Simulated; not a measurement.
**I(V) of Pt(100) + 2 layers Rh(100) / 4.0 Å vacuum / Pt(100)**

What do a few layers of another metal do to the tunnel current? Case: Pt(100) + 2 layers Rh(100) / 4.0 Å vacuum / Pt(100).

Main program and level: unnamed code; plane-wave DFT, PBE, PAW files; density and current solved under bias between two reservoirs (Landauer), atoms on ideal sites; PAW set soft_1.

**1. The starting structure**

The cell holds 28 atoms: 26 Pt and 2 Rh. Its edges and angles: a = 2.773 Å, b = 2.773 Å, c = 68.724 Å, α = 90.0°, β = 90.0°, γ = 90.0°. It derives from Pt and Rh. Regions: left lead, 15 atoms (13 Pt and 2 Rh); right lead, 13 atoms (13 Pt). Vacuum lies along c.

**2. Current against voltage**

The density is solved on a 7×7 mesh with one point along the slab's normal, since vacuum closes the cell; the transmission takes a finer 16×16 mesh, because tunnelling weighs small parts of the zone. The current is taken at 300 K, and the energy step of 0.036 eV resolves that Fermi function; the density is filled with the wider smearing of 0.1 eV, which the coarser mesh needs. The outer part of each lead acts as a reservoir. Both signs of the bias are run because the two electrodes differ.

Input file input.yaml:

```yaml
crystal:
  lattice:
    - [2.7731313745, 0.0, 0.0]
    - [0.0, 2.7731313745, 0.0]
    - [0.0, 0.0, 68.7243269292]
  atoms:
    - { symbol: Pt, position: [0.0, 0.0, 0.1018562176] }
    - { symbol: Pt, position: [0.5, 0.5, 0.1303890544] }
    - { symbol: Pt, position: [0.0, 0.0, 0.1589218911] }
    - { symbol: Pt, position: [0.5, 0.5, 0.1874547278] }
    - { symbol: Pt, position: [0.0, 0.0, 0.2159875646] }
    - { symbol: Pt, position: [0.5, 0.5, 0.2445204013] }
    - { symbol: Pt, position: [0.0, 0.0, 0.273053238] }
    - { symbol: Pt, position: [0.5, 0.5, 0.3015860748] }
    - { symbol: Pt, position: [0.0, 0.0, 0.3301189115] }
    - { symbol: Pt, position: [0.5, 0.5, 0.3586517482] }
    - { symbol: Pt, position: [0.0, 0.0, 0.387184585] }
    - { symbol: Pt, position: [0.5, 0.5, 0.4157174217] }
    - { symbol: Pt, position: [0.0, 0.0, 0.4442502584] }
    - { symbol: Rh, position: [0.5, 0.5, 0.4715265141] }
    - { symbol: Rh, position: [0.0, 0.0, 0.4975461886] }
    - { symbol: Pt, position: [0.0, 0.0, 0.5557497416] }
    - { symbol: Pt, position: [0.5, 0.5, 0.5842825783] }
    - { symbol: Pt, position: [0.0, 0.0, 0.612815415] }
    - { symbol: Pt, position: [0.5, 0.5, 0.6413482518] }
    - { symbol: Pt, position: [0.0, 0.0, 0.6698810885] }
    - { symbol: Pt, position: [0.5, 0.5, 0.6984139252] }
    - { symbol: Pt, position: [0.0, 0.0, 0.726946762] }
    - { symbol: Pt, position: [0.5, 0.5, 0.7554795987] }
    - { symbol: Pt, position: [0.0, 0.0, 0.7840124354] }
    - { symbol: Pt, position: [0.5, 0.5, 0.8125452722] }
    - { symbol: Pt, position: [0.0, 0.0, 0.8410781089] }
    - { symbol: Pt, position: [0.5, 0.5, 0.8696109456] }
    - { symbol: Pt, position: [0.0, 0.0, 0.8981437824] }
kpoints:
  mp_grid: { grid: [7, 7, 1] }
hamiltonian:
  xc: pbe
  pseudopotentials: { kind: paw, paw: { folder: soft_1 } }
scf:
  occupations: { method: fermi_dirac, width: 0.1 }
  max_iter: 80
output:
  current_voltage:
    leads: [[5, 7], [20, 22]]
    bias: [0.5, -0.5, 1.0, -1.0]
    kmesh: [16, 16]
    de: 0.036
    electrode_ends: [14, 15]
  write_potential: true
  write_density: true
  volumetric_format: npy
  elf: true
```

On the command line:

```sh
dft run input.yaml --threads 4 --pin off --max-ram 15360MiB --backend cpu --events-out ev --progress --plain --runs-dir out
```

Numbers of over 12 decimals in the logs are rounded to 6 here.

What it wrote:

```text
Engine: dft, aarch64-unknown-linux-gnu
Pseudopotentials: kind: paw
Pseudopotential: Pt, paw, valence charge 18, recommended cutoff 420 eV (normal), soft_1/Pt.paw
Pseudopotential: Rh, paw, valence charge 17, recommended cutoff 420 eV (normal), soft_1/Rh.paw
Functional definition: PBE
  parameter kappa = 0.804
  parameter beta = 0.066725
  exchange = pbe_x(kappa = kappa, mu = beta*pi^2/3)
  correlation = pbe_c(beta = beta)
Crystal: 28 atoms, lattice volume = 528.508 Å³
Basis set: ecut = 420 eV, 10521 PW (Γ)
Bands: 302, of which v1, the nominal top of the filled ones, is band 251 counted from 1 (250 counted from 0)
Symmetry: 8 space group operations
Space group: P4mm (ITA 99), of the structure as read, at distance tolerance 8.1e-5 Å
k-points: 10 of 49
Non-local potential: Pt, projectors of the file, l = 0: 3, l = 1: 2, l = 2: 2, l = 3: 1
Non-local potential: Rh, projectors of the file, l = 0: 3, l = 1: 2, l = 2: 2, l = 3: 1
PAW form: soft (Blöchl's): semilocal exchange-correlation on the pseudo side does not see the compensation charge
PAW one-centre angular grid: Pt, 590 points (default); XC on 64 Gauss nodes
PAW one-centre angular grid: Rh, 590 points (default); XC on 64 Gauss nodes
Initial density: superposition of atomic densities (neutral atoms: chi_scale 0, normalization atom)
Initial wavefunctions: pseudopotential atomic-orbital guess
Functional: x = pbe(κ = 0.804, μ = 0.219515), c = pbe(β = 0.066725)
SCF iter   1: F=—  HF=-338456.517627 eV  |F-HF|=—  |Δ(HF+E_count)|=         —  Δρ=9.01e-2  dr2=7.30e2  ethr=3.10e-3  ⟨swp⟩=6.1  Hψ=10986  notcnv=0  defer=73
preconditioner: auto → LDOS  [metal: Δε(μ)=0.001 eV  Ē_g=8.076 eV  σ=0.100 eV  W_gap=0.00  n_scr=190 (ndim 8)  ℏωp=26.9 eV  f_vac=0.181  D(μ)=44.61/eV (n_scr^D=556)  β→1.0]
SCF iter   2: F=—  HF=-338454.922963 eV  |F-HF|=—  |Δ(HF+E_count)|=    1.59e0  Δρ=8.19e-2  dr2=5.91e2  ethr=3.10e-3  ⟨swp⟩=3.1  Hψ=7449  notcnv=0  defer=226
SCF iter   3: F=—  HF=-338445.250852 eV  |F-HF|=—  |Δ(HF+E_count)|=    9.67e0  Δρ=1.31e-2  dr2=1.68e1  ethr=3.10e-3  ⟨swp⟩=2.2  Hψ=5981  notcnv=0  defer=261
SCF iter   4: F=—  HF=-338445.108222 eV  |F-HF|=—  |Δ(HF+E_count)|=   1.43e-1  Δρ=4.23e-3  dr2=6.12e-1  ethr=3.10e-3  ⟨swp⟩=1.8  Hψ=3230  notcnv=0  defer=255
SCF iter   5: F=—  HF=-338445.021102 eV  |F-HF|=—  |Δ(HF+E_count)|=   8.71e-2  Δρ=1.52e-3  dr2=5.62e-2  ethr=1.22e-4  ⟨swp⟩=2.2  Hψ=4477  notcnv=0  defer=253
SCF iter   6: F=—  HF=-338445.021263 eV  |F-HF|=—  |Δ(HF+E_count)|=   1.62e-4  Δρ=8.30e-4  dr2=1.61e-2  ethr=1.12e-5  ⟨swp⟩=1.8  Hψ=3255  notcnv=0  defer=253
SCF iter   7: F=—  HF=-338445.020925 eV  |F-HF|=—  |Δ(HF+E_count)|=   3.39e-4  Δρ=2.92e-4  dr2=2.24e-3  ethr=3.21e-6  ⟨swp⟩=1.6  Hψ=2893  notcnv=0  defer=253
SCF iter   8: F=—  HF=-338445.020961 eV  |F-HF|=—  |Δ(HF+E_count)|=   3.58e-5  Δρ=8.89e-5  dr2=2.10e-4  ethr=4.47e-7  ⟨swp⟩=2.1  Hψ=3927  notcnv=0  defer=253
SCF iter   9: F=—  HF=-338445.021000 eV  |F-HF|=—  |Δ(HF+E_count)|=   3.91e-5  Δρ=3.65e-5  dr2=4.17e-5  ethr=4.18e-8  ⟨swp⟩=2.1  Hψ=4481  notcnv=0  defer=253
SCF iter  10: F=—  HF=-338445.020169 eV  |F-HF|=—  |Δ(HF+E_count)|=   8.30e-4  Δρ=1.84e-5  dr2=7.42e-6  ethr=8.30e-9  ⟨swp⟩=2.0  Hψ=3931  notcnv=0  defer=253
SCF iter  11: F=—  HF=-338445.020169 eV  |F-HF|=—  |Δ(HF+E_count)|=   2.70e-7  Δρ=8.37e-6  dr2=1.08e-6  ethr=1.48e-9  ⟨swp⟩=2.0  Hψ=4057  notcnv=0  defer=253
SCF iter  12: F=—  HF=-338445.020169 eV  |F-HF|=—  |Δ(HF+E_count)|=   6.81e-8  Δρ=4.07e-6  dr2=2.75e-7  ethr=2.16e-10  ⟨swp⟩=2.3  Hψ=4123  notcnv=0  defer=253
SCF iter  13: F=—  HF=-338445.020169 eV  |F-HF|=—  |Δ(HF+E_count)|=   1.04e-8  Δρ=1.94e-6  dr2=1.05e-7  ethr=1.99e-11  ⟨swp⟩=12.5  Hψ=11851  notcnv=0
SCF iter  14: F=-338445.020169 eV  HF=-338445.020169 eV  |F-HF|=2.42e-8  |Δ(HF+E_count)|=   1.75e-9  Δρ=9.03e-7  dr2=2.42e-8  ethr=1.99e-11  ⟨swp⟩=3.6  Hψ=5060  notcnv=0
SCF 1 converged in 14 iterations: F = -338445.020169 eV  dr2 = 2.42e-8
[...]
bias +0 V, iteration  1: dr2 2.57e-1 eV, mean Fermi level 17.3787 eV
bias +0 V, iteration  2: dr2 6.95e-3 eV, mean Fermi level 17.3761 eV
bias +0 V, iteration  3: dr2 3.26e-3 eV, mean Fermi level 17.3797 eV
bias +0 V, iteration  4: dr2 2.55e-4 eV, mean Fermi level 17.3796 eV
bias +0 V, iteration  5: dr2 5.34e-5 eV, mean Fermi level 17.3802 eV
bias +0 V, iteration  6: dr2 9.51e-6 eV, mean Fermi level 17.3799 eV
bias +0 V, iteration  7: dr2 1.64e-6 eV, mean Fermi level 17.3799 eV
bias +0 V, iteration  8: dr2 2.87e-7 eV, mean Fermi level 17.3799 eV
bias +0 V, iteration  9: dr2 2.78e-8 eV, mean Fermi level 17.3799 eV
bias +0.5 V, iteration  1: dr2 2.52e3 eV, mean Fermi level 17.3885 eV
bias +0.5 V, iteration  2: dr2 3.32e2 eV, mean Fermi level 17.3751 eV
bias +0.5 V, iteration  3: dr2 1.07e1 eV, mean Fermi level 17.3675 eV
bias +0.5 V, iteration  4: dr2 7.60e-2 eV, mean Fermi level 17.3700 eV
bias +0.5 V, iteration  5: dr2 5.55e-3 eV, mean Fermi level 17.3705 eV
[...]
bias -1 V, iteration  9: dr2 9.32e-6 eV, mean Fermi level 17.4102 eV
bias -1 V, iteration 10: dr2 4.59e-6 eV, mean Fermi level 17.4101 eV
bias -1 V, iteration 11: dr2 1.28e-6 eV, mean Fermi level 17.4101 eV
bias -1 V, iteration 12: dr2 3.88e-7 eV, mean Fermi level 17.4101 eV
bias -1 V, iteration 13: dr2 1.54e-8 eV, mean Fermi level 17.4101 eV
transmission: 225 of 2250 steps passed
transmission: 450 of 2250 steps passed
[...]
transmission: 2250 of 2250 steps passed
WARN: The output density's exchange-correlation potential varies sharply where the density is thin. Do not read a vacuum level from v_tot or v_xc, or from such a field of the output density. On a cell that repeats whose density bears no net charge and no dipole along the vacuum's axis use v_es (v_loc + v_h of the components); under efield.dipole_correction with no amplitude use v_es + v_field, which holds any externa [...]
SCF converged after 14 iterations
Free energy (F): -338445.020169 eV
Harris-Foulkes:  -338445.020169 eV  (|F-HF|=2.42e-8)
Internal energy: -338443.438509 eV  (E = F + TS)
E sigma→0 (E₀):  -338444.229339 eV
Entropy (-TS):   -1.581660 eV (-56.488 meV/atom)
Fermi energy:    17.374417 eV
--- Per-component energies (eV) ---
  E_band       = -6461.525692
  E_kinetic    = 16597.880990
  E_local      = -945505.755751  (includes V_loc(G=0)·N_el)
  E_nonlocal   = 5900.110112
  E_hartree    = 466470.610837
  E_xc         = -6442.805119
  E_vxc        = -7560.546344  (∫ρ·V_xc dr)
  E_paw        = -253788.252909  (= ΣΔE_a)
  E_vpaw       = -8834.497285  (= ΣTr[D̂ρ^β])
  E_aug_tail   = 0.029542  (compensation charges beyond the density's cutoff)
  E_ewald      = 378324.743790
  E_smearing   = -1.581660  (= −TS)
  E_closure    = 0.000000  (closes the sum)
  Σ components = -338445.020169   (vs F -338445.020169, Δ=0.00e0)
--- Band table (eV; the first three rows and the last of 10) ---
  k-point 0: bands = [... 247 lower, 16.9237, 16.9237, 16.9337, 16.9965, 17.0816, 17.1201, 17.1606, 17.1731, ... 47 higher]
  k-point 1: bands = [... 247 lower, 16.6412, 16.6480, 16.6794, 16.7464, 16.9154, 16.9164, 16.9221, 17.0418, ... 47 higher]
  k-point 2: bands = [... 247 lower, 16.8468, 16.8914, 16.9734, 16.9851, 17.0794, 17.0915, 17.1646, 17.1919, ... 47 higher]
  k-point 9: bands = [... 247 lower, 17.7719, 17.9813, 17.9976, 18.0029, 18.2239, 18.3229, 18.3506, 19.1163, ... 47 higher]
--- Current–voltage curve ---
  leads      : [5, 7] from 7.00 to 30.53 and [20, 22] from 38.19 to 61.72 Å, reservoirs outside 21.97 and 46.75
  electrodes : end at 34.19 and 38.19 Å
  density    : 312 bands, filled at a thermal energy of 1.000e-1 eV; current at 300 K
  bias (V)   current (A)   every other point   every other energy   edges, levels   drop (V)   electrons moved   misfit (meV)   iterations
        +0      0.0000e0            0.0000e0             0.0000e0        0.0000e0     +0.000            0.00e0           42.3   9
      +0.5     1.3568e-5           1.3444e-5            1.3517e-5       2.1771e-7     +0.454           7.28e-3           48.3   12
      -0.5    -1.3431e-5          -1.5598e-5           -1.3547e-5       1.8661e-7     -0.442          -6.48e-3           49.8   9
        +1     2.4266e-5           2.2988e-5            2.4236e-5       8.3540e-8     +0.930           1.53e-2           53.1   13
        -1    -2.4381e-5          -2.5648e-5           -2.4391e-5       4.4629e-8     -0.898          -1.34e-2           60.5   13
  At 0 V the conductance is 3.0919e-5 S, 4.0206e14 S/m².
```

It took 59 min on 4 threads of Arm Neoverse N1, shared host; peak memory 4.3 GiB.

This step gave:

```
free energy                               : -338445.0202 eV
energy at zero smearing                   : -338444.2293 eV
Fermi energy                              : 17.37 eV
conductance at 0 V                        : 4.02e14 S/m²
conductance at 0 V per cell               : 0.3991 G₀
current at 0.5 V                          : 1.36e-5 A
voltage drop at 0.5 V                     : 0.4539 V
current at -0.5 V                         : -1.34e-5 A
voltage drop at -0.5 V                    : -0.4423 V
current at 1 V                            : 2.43e-5 A
voltage drop at 1 V                       : 0.9295 V
current at -1 V                           : -2.44e-5 A
voltage drop at -1 V                      : -0.8977 V
cell area                                 : 7.690 Å²
I/V at the lowest positive bias, per cell : 0.3502 G₀
```

Cell area 7.690 Å². Table of current through one cell, I by bias:

| bias (V) | current through one cell, I (μA) |
| --- | --- |
| -1.000 | -24.4 |
| -0.500 | -13.4 |
| 0.000 | 0 |
| 0.500 | 13.6 |
| 1.000 | 24.3 |

Curves for up to five of the biases; the window between the two Fermi levels is ±V/2. Transmission per spin, zone mean against energy, zero at the mean Fermi level; read off at these points:

| energy (eV) | 0 V | 0.5 V | -0.5 V | 1 V | -1 V |
| --- | --- | --- | --- | --- | --- |
| -0.792 | - | - | - | 0.160 | 0.293 |
| -0.720 | - | - | - | 0.173 | 0.367 |
| -0.648 | - | - | - | 0.184 | 0.359 |
| -0.612 | - | - | - | 0.192 | 0.366 |
| -0.540 | - | 0.309 | 0.393 | 0.202 | 0.398 |
| -0.468 | - | 0.363 | 0.457 | 0.211 | 0.418 |
| -0.396 | - | 0.386 | 0.477 | 0.217 | 0.393 |
| -0.360 | - | 0.382 | 0.461 | 0.235 | 0.350 |
| -0.288 | 0.500 | 0.352 | 0.438 | 0.285 | 0.371 |
| -0.216 | 0.432 | 0.366 | 0.458 | 0.314 | 0.364 |
| -0.144 | 0.448 | 0.339 | 0.363 | 0.308 | 0.347 |
| -0.108 | 0.448 | 0.377 | 0.349 | 0.288 | 0.327 |
| -0.036 | 0.438 | 0.355 | 0.338 | 0.308 | 0.273 |
| 0.000 | 0.413 | 0.343 | 0.352 | 0.317 | 0.259 |
| 0.036 | 0.357 | 0.336 | 0.354 | 0.332 | 0.254 |
| 0.108 | 0.306 | 0.353 | 0.338 | 0.368 | 0.231 |
| 0.144 | 0.315 | 0.364 | 0.319 | 0.356 | 0.289 |
| 0.216 | 0.312 | 0.334 | 0.245 | 0.352 | 0.283 |
| 0.288 | 0.275 | 0.288 | 0.231 | 0.359 | 0.281 |
| 0.360 | - | 0.306 | 0.258 | 0.385 | 0.282 |
| 0.396 | - | 0.300 | 0.270 | 0.370 | 0.271 |
| 0.468 | - | 0.280 | 0.276 | 0.321 | 0.280 |
| 0.540 | - | 0.259 | 0.276 | 0.289 | 0.277 |
| 0.612 | - | - | - | 0.296 | 0.276 |
| 0.648 | - | - | - | 0.290 | 0.280 |
| 0.720 | - | - | - | 0.262 | 0.278 |
| 0.792 | - | - | - | 0.229 | 0.278 |

Open channels of the leads at 0 V, zone mean against energy, zero at the Fermi level:

| energy (eV) | channels left | channels right |
| --- | --- | --- |
| -0.288 | 2.31 | 2.34 |
| -0.252 | 2.44 | 2.44 |
| -0.216 | 2.45 | 2.33 |
| -0.180 | 2.45 | 2.42 |
| -0.144 | 2.52 | 2.52 |
| -0.108 | 2.53 | 2.55 |
| -0.072 | 2.25 | 2.30 |
| -0.036 | 2.16 | 2.18 |
| 0.000 | 1.99 | 2.11 |
| 0.036 | 1.72 | 1.75 |
| 0.072 | 1.61 | 1.69 |
| 0.108 | 1.43 | 1.43 |
| 0.144 | 1.35 | 1.35 |
| 0.180 | 1.27 | 1.32 |
| 0.216 | 1.18 | 1.18 |
| 0.252 | 1.14 | 1.18 |
| 0.288 | 1.11 | 1.11 |

Table of Hartree potential energy less that at 0 V, planar mean by z:

| z (Å) | 0.5 V (eV) | -0.5 V (eV) | 1 V (eV) | -1 V (eV) |
| --- | --- | --- | --- | --- |
| 0.0 | -0.00768 | 0.0135 | -0.0139 | 0.0336 |
| 2.5 | 0.105 | -0.0996 | 0.212 | -0.192 |
| 5.0 | 0.214 | -0.209 | 0.429 | -0.412 |
| 7.5 | 0.240 | -0.238 | 0.481 | -0.468 |
| 10.0 | 0.239 | -0.237 | 0.481 | -0.466 |
| 12.5 | 0.237 | -0.235 | 0.478 | -0.463 |
| 15.0 | 0.233 | -0.231 | 0.472 | -0.457 |
| 17.5 | 0.222 | -0.219 | 0.453 | -0.436 |
| 20.0 | 0.216 | -0.214 | 0.442 | -0.427 |
| 22.5 | 0.220 | -0.218 | 0.453 | -0.435 |
| 25.0 | 0.221 | -0.216 | 0.453 | -0.433 |
| 27.5 | 0.210 | -0.203 | 0.430 | -0.413 |
| 30.0 | 0.211 | -0.181 | 0.424 | -0.398 |
| 32.5 | 0.177 | -0.172 | 0.356 | -0.385 |
| 35.0 | 0.144 | -0.142 | 0.290 | -0.336 |
| 37.5 | -0.212 | 0.170 | -0.434 | 0.321 |
| 40.0 | -0.234 | 0.201 | -0.473 | 0.403 |
| 42.5 | -0.236 | 0.231 | -0.486 | 0.474 |
| 45.0 | -0.231 | 0.219 | -0.474 | 0.451 |
| 47.5 | -0.237 | 0.228 | -0.484 | 0.472 |
| 50.0 | -0.247 | 0.244 | -0.499 | 0.499 |
| 52.5 | -0.247 | 0.246 | -0.496 | 0.503 |
| 55.0 | -0.251 | 0.252 | -0.503 | 0.512 |
| 57.5 | -0.258 | 0.260 | -0.514 | 0.527 |
| 60.0 | -0.259 | 0.262 | -0.516 | 0.530 |
| 62.5 | -0.259 | 0.262 | -0.517 | 0.530 |
| 65.0 | -0.176 | 0.182 | -0.350 | 0.369 |
| 67.5 | -0.0629 | 0.0688 | -0.124 | 0.144 |

ELF in the ca plane at fractional y = 0.000, with atoms of Pt and Rh within 0.2 Å of it. It is the smooth field of the valence electrons, not physical close to the nuclei.

Values, 5 rows by 16 columns, each cell a mean:
```
0.30 0.17 0.39 0.55 0.28 0.18 0.41 0.54 0.27 0.20 0.56 0.52 0.12 0.21 0.52 0.48
0.25 0.24 0.26 0.34 0.24 0.24 0.27 0.34 0.25 0.24 0.28 0.27 0.10 0.16 0.33 0.28
0.25 0.27 0.25 0.27 0.25 0.27 0.25 0.27 0.25 0.25 0.24 0.25 0.10 0.15 0.29 0.24
0.26 0.22 0.30 0.43 0.25 0.22 0.31 0.42 0.26 0.23 0.37 0.35 0.10 0.18 0.40 0.35
0.33 0.15 0.42 0.58 0.30 0.16 0.45 0.57 0.28 0.20 0.62 0.58 0.13 0.23 0.55 0.51
```
Columns run along c (16.0 Å, from fractional 0.34 to 0.57 of the cell), rows up along a (2.8 Å). Atoms in or near the plane, at fractional coordinates: Pt at (0.39, 0.00), Pt at (0.44, 0.00), Rh at (0.50, 0.00), Pt at (0.56, 0.00).

Electrostatic potential energy in the ca plane at fractional y = 0.000, with atoms of Pt and Rh within 0.2 Å of it. With pseudopotentials it is smooth inside the atoms' cores, unlike the true potential.

Ten even steps from '0' (-56 eV) to '9' (22 eV), each cell a mean:
```
58999973001699999620027999972002799999720026
79999985324899999852258999985335899999852258
99999998778999999987789999998778999999987789
99999999999999999999999999999999999999999999
99999999888999999998899999999889999999998899
89999997446899999864468999997556899999974468
68999984102799999730037999984113799999831137
48999972001599999610016999972001699999710016
```
Columns run along c (16.0 Å, from fractional 0.34 to 0.57 of the cell; values clipped at the 3rd and 97th percentile), rows up along a (2.8 Å). Atoms in or near the plane, at fractional coordinates: Pt at (0.39, 0.00), Pt at (0.44, 0.00), Rh at (0.50, 0.00), Pt at (0.56, 0.00).

Valence density in the ca plane at fractional y = 0.000, with atoms of Pt and Rh within 0.2 Å of it. It is the smooth field of the valence electrons, not physical close to the nuclei.

Ten even steps from '0' (0 e/Å³) to '9' (13 e/Å³), each cell a mean:
```
10000003674100000047730000003784000000037741
00000001332000000013310000001331000000013310
00000000000000000000000000000000000000000000
00000000000000000000000000000000000000000000
00000000000000000000000000000000000000000000
00000000121000000012200000000110000000001210
10000002563000000035520000002563000000025530
20000004785100000148841000004995100000048851
```
Columns run along c (16.0 Å, from fractional 0.34 to 0.57 of the cell), rows up along a (2.8 Å). Atoms in or near the plane, at fractional coordinates: Pt at (0.39, 0.00), Pt at (0.44, 0.00), Rh at (0.50, 0.00), Pt at (0.56, 0.00).

The biased cycles converged, and the potential of a lead differs from one period to the next by at most 60 meV, more than the few hundredths of an eV wanted.

By hand: at 1 V the transmission averages 0.318 per spin between −V/2 and V/2, so I ≈ G0 T V = 7.748×10⁻⁵ S × 0.318 × 1 V = 2.5e-5 A, against 2.4e-5 A from the program's sum.

**3. Slope of the curve**

This step: plane-wave DFT, PBE, PAW files; density and current solved under bias between two reservoirs (Landauer), differences of the sweep; PAW set soft_1.

The dI/dV by differences by bias:

| bias (V) | dI/dV by differences (G0 a cell) |
| --- | --- |
| -0.750 | 0.283 |
| -0.250 | 0.347 |
| 0.250 | 0.350 |
| 0.750 | 0.276 |

Rectification, by row:

| \|V\| (V) | I(+V) / \|I(-V)\| |
| --- | --- |
| 0.5 | 1.01 |
| 1 | 0.9953 |

**4. What came out**

| Quantity | Value |
| --- | --- |
| conductance at 0 V | 4.0e14 S/m² |
| current density at -1 V | -3.17e14 A/m² |
| current density at -0.5 V | -1.75e14 A/m² |
| current density at 0.5 V | 1.76e14 A/m² |
| current density at 1 V | 3.16e14 A/m² |
| voltage drop at 1 V | 0.930 V |

In words: The junction passes 3.2e14 A/m² at 1 V and has a conductance of 4.0e14 S/m² at 0 V. With 0.40 G0 per surface cell the junction lies between tunnelling and contact. 93.0 % of the bias falls between the cuts in the two leads at 1 V, the rest at the reservoirs. From 0.5 to 1 V in size, I/V changes by a factor of 0.89 on the positive branch (near linear) and 0.91 on the negative one (near linear). At ±1 V the two directions differ by 0.47 % (12 % on the half mesh), too little to show a rectification. The leads' potential fails to repeat by up to 60 meV, more than the few hundredths of an eV wanted. On every other k-point the current differs by up to 16 % (at -0.5 V), so the mesh isn't converged. Spin-orbit coupling is left out, which matters for Pt. Rh(100) is stretched by 3.1 % in plane to fit Pt(100), at its own atomic volume.

[Logs are printed without paths, hosts, clocks, repeated set-up lines and the standing remarks that a program may print on its own settings, such as how far it seeks lower states.]

[Hosts, paths, dates, database ids (printed as entryN), source tags and the programs' standing remarks are cut or masked in the printed files.]
